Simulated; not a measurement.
System: MoSeS (2H monolayer).

The cell holds 3 atoms: 1 Mo, 1 S and 1 Se. Its edges and angles: a = 3.181 Å, b = 3.181 Å, c = 29.600 Å, α = 90.0°, β = 90.0°, γ = 120.0°. It derives from Mo1S1Se1. Vacuum lies along c.

```
Mo S Se
1.0
     3.18126    0.00000    0.00000
    -1.59063    2.75505    0.00000
     0.00000    0.00000   29.60000
Mo S Se
1 1 1
Direct
  0.33333 0.66667 0.50289
  0.66667 0.33333 0.55420
  0.66667 0.33333 0.44580
```

The structure was relaxed with LDA. The runs that relaxed it are not among those shown.

Gaps computed with an electronic-structure code without a self-energy: LDA 1.76 eV, LDA+SOC 1.66 eV and HSE06 2.24 eV.

Estimate the G0W0@LDA gap with 9×9×1 mesh, 382 empty bands, screening to 75 eV, PAW set soft_1 files.

About 2.43 eV: on its mesh the run moves the gap from 1.76 eV by +0.68 eV. A band edge moves to another state on the way. Among the scalar-relativistic levels given, HSE06 is nearest (−0.19 eV). Spin-orbit coupling is not in that value; its −0.09 eV at the LDA level would bring it to about 2.34 eV. Bands and cutoff are finite, so the gap is not at the basis limit. The miss can reach some tenths of an eV and take either sign; the mesh is an error of its own. The mesh in the plane is coarse for a sheet; gap and any exciton binding can still move on denser ones. The many-body steps are scalar-relativistic: spin-orbit coupling is not in them.

Measured cost of this study's runs, whether or not they are used above (MoSeS, 3 atoms, k-mesh 9×9×1, cutoff 420 eV), all on 1 × NVIDIA H100 80GB HBM3 (shared by up to 6 runs) with 2 threads of AMD EPYC 7R13 (Zen 3), shared host:

| run | level | empty bands | screening cutoff | frequencies | wall time |
| --- | --- | --- | --- | --- | --- |
| SCF and bands | LDA | – | – | – | 15 s |
| G0W0 | LDA | 382 | 75 eV | contour deformation | 91 s |
| SCF and bands | HSE06 | – | – | – | 23 s |
| SCF and bands | LDA, spin-orbit | – | – | – | 11 s |

[Paths, hosts, dates, memory and timing lines, banners, echoed tables and standing remarks are left out of the program output.]

[Logs are printed without paths, hosts, clocks, repeated set-up lines and the standing remarks that a program may print on its own settings, such as how far it seeks lower states.]

[Runs of the session that timed out or met a known fault of the program may be left out.]

[Cells called generated may have been cut or substituted from an entry of the Crystallography Open Database or the Materials Project.]

[Hosts, paths, dates, database ids (printed as entryN), source tags and the programs' standing remarks are cut or masked in the printed files.]
